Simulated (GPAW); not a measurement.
## 1T-SnBr2 monolayer: work function by functional and basis

How far do functional and basis move the work function of 1T-SnBr2 monolayer? Where a layer proves gapped, the work function hangs on where the smearing puts the Fermi level, and the band edges take its place.

Main program and level: GPAW 26.7.0; GPAW, PAW setups; layer in a repeated cell with vacuum, relaxation of atoms and in-plane cell, in the first sound run; inputs show where later runs differ.

**1. Set-up**

The cell holds 3 atoms: 2 Br and 1 Sn. Its edges and angles: a = 3.534 Å, b = 3.534 Å, c = 21.027 Å, α = 90.0°, β = 90.0°, γ = 120.0°. Vacuum lies along c.

**2. Relaxing the atoms**

The atoms are relaxed first, since the surface dipole, and with it the work function, follows the positions of the outer layers.

Input file run.py:

```python
import json
import numpy as np
from ase import Atoms
from ase.filters import FrechetCellFilter
from ase.optimize import BFGS
from gpaw import GPAW, PW

slab = Atoms(
    ['Br', 'Sn', 'Br'],
    positions=[
        [1.76718, 1.02028, 9.00000],
        [0.00000, 0.00000, 10.51336],
        [-0.00000, 2.04056, 12.02672]],
    cell=[[3.53435, 0.0, 0.0], [-1.76718, 3.06084, 0.0], [0.0, 0.0, 21.0267]],
    pbc=[True, True, True])

slab.calc = GPAW(mode=PW(600), xc='PBE', kpts={'size': (9, 9, 1), 'gamma': True},
                 occupations={'name': 'fermi-dirac', 'width': 0.05}, nbands='200%',
                 convergence={'density': 1e-05}, maxiter=200,
                 symmetry={'tolerance': 1e-3}, txt='slab.txt')
result = {}
# The in-plane cell is free; stress needs a cell that repeats along all three vectors
path = []
opt = BFGS(FrechetCellFilter(slab, mask=[1, 1, 0, 0, 0, 1]), maxstep=0.2)
opt.attach(lambda: path.append((slab.get_potential_energy(), slab.positions.tolist(), slab.get_forces().tolist())))
result['relaxed'] = bool(opt.run(fmax=0.02, steps=45))
result['path'] = path
result['cell'] = slab.cell.tolist()
print('in-plane lattice', slab.cell.cellpar().round(4)[[0, 1, 5]])
energy = slab.get_potential_energy()
fermi = slab.calc.get_fermi_level()
v = slab.calc.get_electrostatic_potential().mean((0, 1)) - fermi
n = slab.calc.get_pseudo_density().mean((0, 1))
L = slab.cell[2, 2]
z = np.arange(len(v)) * L / len(v)
low, high = slab.positions[:, 2].min(), slab.positions[:, 2].max()
below, above = np.interp([low - 6.8, high + 6.8], z, v)
slopes = [np.interp(x, z, np.gradient(v, z)) for x in (low - 6.8, high + 6.8)]
eps = np.array([[slab.calc.get_eigenvalues(k, s) for k in range(len(slab.calc.get_ibz_k_points()))]
                for s in range(slab.calc.get_number_of_spins())]) - fermi
top, bottom = eps[eps < 0].max(), eps[eps > 0].min()
dipole = slab.get_dipole_moment()[2]
print(f'energy {energy:.4f} eV, Fermi level {fermi:.4f} eV, dipole {dipole:.5f} e A')
print(f'potential 6.8 A off the faces, from the Fermi level: lower {below:.4f} eV, upper {above:.4f} eV')
print(f'slope of the potential there: lower {slopes[0]:.5f}, upper {slopes[1]:.5f} eV/A')
print(f'nearest levels on the mesh: {top:.4f} and {bottom:.4f} eV')
print('magnetic moment', round(slab.get_magnetic_moment(), 3))
result.update(energy=energy, fermi=fermi, dipole=dipole, below=below, above=above, slopes=slopes, edges=[top, bottom],
              z=z.tolist(), v=v.tolist(), n=n.tolist(), positions=slab.positions.tolist(),
              forces=slab.get_forces(apply_constraint=False).tolist(), moments=slab.get_magnetic_moments().tolist())
json.dump(result, open('result.json', 'w'))
```

Launch:

```
OMP_NUM_THREADS=1 OPENBLAS_NUM_THREADS=1 python run.py
```

Log:

```text
Step          Energy          fmax
BFGS:    0       -5.359636        6.676339
BFGS:    1       -7.188063        4.621848
BFGS:    2       -9.138844        1.689128
BFGS:    3       -9.464351        0.738268
BFGS:    4       -9.522940        0.323051
BFGS:    5       -9.530815        0.297212
BFGS:    6       -9.538342        0.347113
BFGS:    7       -9.555874        0.389948
BFGS:    8       -9.581423        0.364377
BFGS:    9       -9.609214        0.238209
BFGS:   10       -9.623984        0.089739
BFGS:   11       -9.625696        0.012084
in-plane lattice [  4.3948   4.3948 120.    ]
energy -9.6257 eV, Fermi level -3.0340 eV, dipole 0.00015 e A
potential 6.8 A off the faces, from the Fermi level: lower 5.4345 eV, upper 5.4341 eV
slope of the potential there: lower 0.00013, upper 0.00011 eV/A
nearest levels on the mesh: -1.0711 and 1.0831 eV
magnetic moment 0.0
```

Run time: 12 min. Hardware: 1 thread of Arm Neoverse V1, shared host; peak memory 0.52 GiB.

This step gave:

```
dipole along the normal                    : 1.53e-4 e·Å
levels nearest the Fermi level on the mesh : -1.071, 1.083 eV from the Fermi level
```

The electrostatic potential energy of an electron (without an applied field's), less the Fermi level, planar mean by z:

z (Å), electrostatic potential energy of an electron (without an applied field's), less the Fermi level, planar mean (eV) and a bar from the least value:
```
      0.0        5.4 ##############################
      0.5        5.4 ##############################
      1.0        5.4 ##############################
      1.5        5.4 ##############################
      2.0        5.4 ##############################
      2.5        5.4 ##############################
      3.0        5.4 ##############################
      3.5        5.4 ##############################
      4.0        5.4 ##############################
      4.5        5.4 ##############################
      5.0        5.4 ##############################
      5.5        5.4 ##############################
      6.0        5.4 ##############################
      6.5        5.4 ##############################
      7.0        5.3 ##############################
      7.5        5.0 #############################
      8.0        3.1 ##########################
      8.5       -3.5 #############
      9.0       -7.5 #####
      9.5       -2.0 ################
     10.0       -4.5 ###########
     10.5      -10.4 
     11.0       -4.9 ##########
     11.5       -1.9 ################
     12.0       -7.3 ######
     12.5       -4.0 ############
     13.0        2.9 #########################
     13.5        4.9 #############################
     14.0        5.3 ##############################
     14.5        5.4 ##############################
     15.0        5.4 ##############################
     15.5        5.4 ##############################
     16.0        5.4 ##############################
     16.5        5.4 ##############################
     17.0        5.4 ##############################
     17.5        5.4 ##############################
     18.0        5.4 ##############################
     18.5        5.4 ##############################
     19.0        5.4 ##############################
     19.5        5.4 ##############################
     20.0        5.4 ##############################
     20.5        5.4 ##############################
```

Table of pseudo valence density, planar mean by z:

z (Å), pseudo valence density, planar mean (e/Å³) and a bar:
```
      5.5      0.000 
      6.0      0.000 
      6.5      0.001 
      7.0      0.005 
      7.5      0.027 #
      8.0      0.117 ####
      8.5      0.240 ########
      9.0      0.250 #########
      9.5      0.257 #########
     10.0      0.335 ############
     10.5      0.854 ##############################
     11.0      0.362 #############
     11.5      0.255 #########
     12.0      0.254 #########
     12.5      0.242 ########
     13.0      0.124 ####
     13.5      0.029 #
     14.0      0.006 
     14.5      0.001 
     15.0      0.000 
     15.5      0.000
```

The relaxation lowered the energy of the cell by 4.27 eV (energies extrapolated to zero smearing; the optimiser's log prints free energies). The largest force left on a free atom is 0.0014 eV/Å.

**3. Plane waves, PBE**

With the geometry fixed, the planar mean of the potential gives the vacuum level on each side.

This step: GPAW, PAW setups; slab in vacuum (GPAW 26.7.0).

The cell differs from the one that the last finished run ended in (c 21.027 → 21.315 Å).

run.py, as its differences from that of step 2:

```diff
@@ -3,4 +3,2 @@
 from ase import Atoms
-from ase.filters import FrechetCellFilter
-from ase.optimize import BFGS
 from gpaw import GPAW, PW
@@ -10,21 +8,14 @@
     positions=[
-        [1.76718, 1.02028, 9.00000],
-        [0.00000, 0.00000, 10.51336],
-        [-0.00000, 2.04056, 12.02672]],
-    cell=[[3.53435, 0.0, 0.0], [-1.76718, 3.06084, 0.0], [0.0, 0.0, 21.0267]],
-    pbc=[True, True, True])
+        [2.19742, 1.26868, 9.00000],
+        [0.00000, -0.00000, 10.65738],
+        [0.00000, 2.53736, 12.31475]],
+    cell=[[4.39483, 0.0, 0.0], [-2.19742, 3.80604, 0.0], [0.0, 0.0, 21.3148]],
+    pbc=[True, True, False])
 
-slab.calc = GPAW(mode=PW(600), xc='PBE', kpts={'size': (9, 9, 1), 'gamma': True},
+slab.calc = GPAW(mode=PW(400), xc='PBE', kpts={'size': (9, 9, 1), 'gamma': True},
                  occupations={'name': 'fermi-dirac', 'width': 0.05}, nbands='200%',
                  convergence={'density': 1e-05}, maxiter=200,
+                 poissonsolver={'dipolelayer': 'xy'},
                  symmetry={'tolerance': 1e-3}, txt='slab.txt')
 result = {}
-# The in-plane cell is free; stress needs a cell that repeats along all three vectors
-path = []
-opt = BFGS(FrechetCellFilter(slab, mask=[1, 1, 0, 0, 0, 1]), maxstep=0.2)
-opt.attach(lambda: path.append((slab.get_potential_energy(), slab.positions.tolist(), slab.get_forces().tolist())))
-result['relaxed'] = bool(opt.run(fmax=0.02, steps=45))
-result['path'] = path
-result['cell'] = slab.cell.tolist()
-print('in-plane lattice', slab.cell.cellpar().round(4)[[0, 1, 5]])
 energy = slab.get_potential_energy()
```

Log:

```text
energy -9.5007 eV, Fermi level -2.9742 eV, dipole -0.00065 e A
potential 6.8 A off the faces, from the Fermi level: lower 5.3395 eV, upper 5.3453 eV
slope of the potential there: lower -0.00003, upper 0.00003 eV/A
nearest levels on the mesh: -1.1654 and 0.9911 eV
magnetic moment 0.0
```

Wall time 39 s (1 thread); peak memory 0.24 GiB.

This step gave:

```yaml
dipole_along_the_normal: -6.47e-4 e·Å
levels_nearest_the_fermi_level_on_the_mesh: -1.165, 0.9911 eV from the Fermi level
upper_work_function: 5.345 eV
lower_work_function: 5.340 eV
upper_ionisation_energy: 6.511 eV
```

The electrostatic potential energy of an electron (without an applied field's), less the Fermi level, planar mean by z:

```
z (Å)  electrostatic potential energy of an electron (without an applied field's), less the Fermi level, planar mean (eV)
    0                                                                                                                5.34
    1                                                                                                                5.34
    2                                                                                                                5.34
    3                                                                                                                5.34
    4                                                                                                                5.34
    5                                                                                                                5.34
    6                                                                                                                5.34
    7                                                                                                                5.28
    8                                                                                                                3.88
    9                                                                                                               -8.05
   10                                                                                                               -2.92
   11                                                                                                               -7.19
   12                                                                                                               -5.61
   13                                                                                                                1.52
   14                                                                                                                5.18
   15                                                                                                                5.34
   16                                                                                                                5.34
   17                                                                                                                5.35
   18                                                                                                                5.35
   19                                                                                                                5.35
   20                                                                                                                5.35
   21                                                                                                                5.34
```

Pseudo valence density, planar mean against z:

```csv
z (Å),"pseudo valence density, planar mean (e/Å³)"
0.00,0
0.64,0
1.07,0
1.71,0
2.34,0
2.77,0
3.41,0
4.05,0
4.48,1.2e-6
5.12,9.7e-6
5.75,6.9e-5
6.18,2.6e-4
6.82,0.00193
7.46,0.0147
7.89,0.0555
8.53,0.229
9.17,0.253
9.59,0.263
10.23,0.408
10.87,0.690
11.51,0.243
11.94,0.276
12.58,0.245
13.22,0.103
13.64,0.0288
14.28,0.00378
14.92,5.1e-4
15.35,1.3e-4
15.99,1.8e-5
16.63,2.8e-6
17.05,9.3e-7
17.69,0
18.33,0
18.76,0
19.40,0
20.04,0
20.46,0
21.10,0
```

The layer is gapped, so the Fermi level lies somewhere inside the gap, set by smearing and numerics, and these work functions are no property of the material; the band edges below the vacuum level are. The potential is flat to 2.8e-5 eV/Å where it is read, so the vacuum is wide enough.

**4. Self-consistent run: xc = "RPBE"**

The same geometry under RPBE, to see how far the functional moves the levels against the vacuum.

run.py, as its differences from that of step 3:

```diff
@@ -14,3 +14,3 @@
 
-slab.calc = GPAW(mode=PW(400), xc='PBE', kpts={'size': (9, 9, 1), 'gamma': True},
+slab.calc = GPAW(mode=PW(400), xc='RPBE', kpts={'size': (9, 9, 1), 'gamma': True},
                  occupations={'name': 'fermi-dirac', 'width': 0.05}, nbands='200%',
```

Log:

```text
energy -8.8258 eV, Fermi level -2.7559 eV, dipole -0.00065 e A
potential 6.8 A off the faces, from the Fermi level: lower 5.1314 eV, upper 5.1372 eV
slope of the potential there: lower -0.00003, upper 0.00003 eV/A
nearest levels on the mesh: -1.2887 and 0.9774 eV
magnetic moment 0.0
```

Run time: 41 s. Hardware: 1 thread; peak memory 0.24 GiB.

This step gave:

| Item | Value |
| --- | --- |
| levels nearest the Fermi level on the mesh | -1.289, 0.9774 eV from the Fermi level |
| upper work function | 5.137 eV |
| lower work function | 5.131 eV |
| upper ionisation energy | 6.426 eV |

Table of electrostatic potential energy of an electron (without an applied field's), less the Fermi level, planar mean by z:

| z (Å) | electrostatic potential energy of an electron (without an applied field's), less the Fermi level, planar mean (eV) |
| --- | --- |
| 0.0 | 5.13 |
| 0.5 | 5.13 |
| 1.0 | 5.13 |
| 1.5 | 5.13 |
| 2.0 | 5.13 |
| 2.5 | 5.13 |
| 3.0 | 5.13 |
| 3.5 | 5.13 |
| 4.0 | 5.13 |
| 4.5 | 5.13 |
| 5.0 | 5.13 |
| 5.5 | 5.13 |
| 6.0 | 5.13 |
| 6.5 | 5.12 |
| 7.0 | 5.07 |
| 7.5 | 4.82 |
| 8.0 | 3.66 |
| 8.5 | -1.31 |
| 9.0 | -8.29 |
| 9.5 | -3.50 |
| 10.0 | -3.19 |
| 10.5 | -9.89 |
| 11.0 | -7.46 |
| 11.5 | -2.09 |
| 12.0 | -5.86 |
| 12.5 | -6.73 |
| 13.0 | 1.30 |
| 13.5 | 4.31 |
| 14.0 | 4.96 |
| 14.5 | 5.10 |
| 15.0 | 5.13 |
| 15.5 | 5.14 |
| 16.0 | 5.14 |
| 16.5 | 5.14 |
| 17.0 | 5.14 |
| 17.5 | 5.14 |
| 18.0 | 5.14 |
| 18.5 | 5.14 |
| 19.0 | 5.14 |
| 19.5 | 5.14 |
| 20.0 | 5.14 |
| 20.5 | 5.14 |
| 21.0 | 5.14 |

Pseudo valence density, planar mean against z:

```
z (Å)  pseudo valence density, planar mean (e/Å³)
 0.00                                           0
 0.64                                           0
 1.07                                           0
 1.71                                           0
 2.34                                           0
 2.77                                           0
 3.41                                           0
 4.05                                           0
 4.48                                      1.4e-6
 5.12                                      1.1e-5
 5.75                                      7.4e-5
 6.18                                      2.8e-4
 6.82                                     0.00197
 7.46                                      0.0146
 7.89                                      0.0556
 8.53                                       0.229
 9.17                                       0.253
 9.59                                       0.263
10.23                                       0.407
10.87                                       0.690
11.51                                       0.243
11.94                                       0.276
12.58                                       0.245
13.22                                       0.103
13.64                                      0.0287
14.28                                     0.00381
14.92                                      5.3e-4
15.35                                      1.4e-4
15.99                                      2.0e-5
16.63                                      3.0e-6
17.05                                      1.0e-6
17.69                                           0
18.33                                           0
18.76                                           0
19.40                                           0
20.04                                           0
20.46                                           0
21.10                                           0
```

Force by atom:

```
atom  x (eV/Å)  y (eV/Å)  z (eV/Å)   size
 Br1     0.000     0.000    -0.163  0.163
 Sn2     0.000     0.000     0.000  0.000
 Br3     0.000     0.000     0.163  0.163
```

The highest filled level lies 1.29 eV under the Fermi level, so the ionisation energy from the upper face is 5.137 + 1.29 = 6.426 eV, against 6.511 eV in the base run.

**5. Self-consistent run: xc = "LDA"**

The same geometry under LDA, to see how far the functional moves the levels against the vacuum.

run.py, as its differences from that of step 4:

```diff
@@ -14,3 +14,3 @@
 
-slab.calc = GPAW(mode=PW(400), xc='RPBE', kpts={'size': (9, 9, 1), 'gamma': True},
+slab.calc = GPAW(mode=PW(400), xc='LDA', kpts={'size': (9, 9, 1), 'gamma': True},
                  occupations={'name': 'fermi-dirac', 'width': 0.05}, nbands='200%',
```

Log:

```text
energy -10.7340 eV, Fermi level -3.3313 eV, dipole -0.00065 e A
potential 6.8 A off the faces, from the Fermi level: lower 5.6760 eV, upper 5.6817 eV
slope of the potential there: lower -0.00003, upper 0.00003 eV/A
nearest levels on the mesh: -1.0855 and 0.9209 eV
magnetic moment 0.0
```

It took 36 s on 1 thread; peak memory 0.23 GiB.

This step gave:

- levels nearest the Fermi level on the mesh: -1.086, 0.9209 eV from the Fermi level
- upper work function: 5.682 eV
- lower work function: 5.676 eV
- upper ionisation energy: 6.767 eV

The highest filled level lies 1.09 eV under the Fermi level, so the ionisation energy from the upper face is 5.682 + 1.09 = 6.767 eV, against 6.511 eV in the base run.

[end of part 1 of 2]

[Logs are printed without paths, hosts, clocks, repeated set-up lines and the standing remarks that a program may print on its own settings, such as how far it seeks lower states.]

[Hosts, paths, dates, database ids (printed as entryN), source tags and the programs' standing remarks are cut or masked in the printed files.]
